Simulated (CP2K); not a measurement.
Two runs for the O K edge of methyl vinyl ketone. Run A: CP2K XAS_TDP, all-electron GAPW, PBEh(45%), aug-cc-pVDZ, TDA, no relativity. Run B differs in one setting.

First lines with a strength over 0.0015. A:

| atom | energy (eV) | states | strength, one atom |
| --- | --- | --- | --- |
| O5 (bonded to C) | 526.15 | 1 | 0.0400 |
|  | 531.55 | 1 | 0.0043 |
|  | 533.68 | 1 | 0.0021 |
|  | 534.29 | 1 | 0.0020 |
|  | 534.41 | 1 | 0.0015 |

B:

| atom | energy (eV) | states | strength, one atom |
| --- | --- | --- | --- |
| O5 (bonded to C) | 518.30 | 1 | 0.0305 |
|  | 522.12 | 1 | 0.0059 |
|  | 522.93 | 1 | 0.0018 |
|  | 525.85 | 1 | 0.0037 |
|  | 527.23 | 1 | 0.0042 |

**Question.** Which was it: the basis, the functional, GW2X switched on, scalar relativity switched on?

The functional (functional from PBEh(45%) to PBE0; the lines alone don't name the new value). A functional moves all lines by electronvolts and changes their spacings and strengths. Against PBEh(45%) in aug-cc-pVDZ, the leading line moves by -7.85 eV, to 518.30 eV; the strength of O5's goes from 0.0400 to 0.0305. The next line of O5 over the strength cut lies 3.82 eV higher, against 5.40.

Wall times of the underlying runs (CP2K, core-level spectrum, C4H6O, 11 atoms, basis aug-cc-pVDZ), all on 2 threads of Arm Neoverse V2, shared host:

| level | wall time |
| --- | --- |
| PBEh(45%), all-electron | 66 s |
| PBE0, all-electron | 62 s |

[Hosts, paths, dates, database ids (printed as entryN), source tags and the programs' standing remarks are cut or masked in the printed files.]
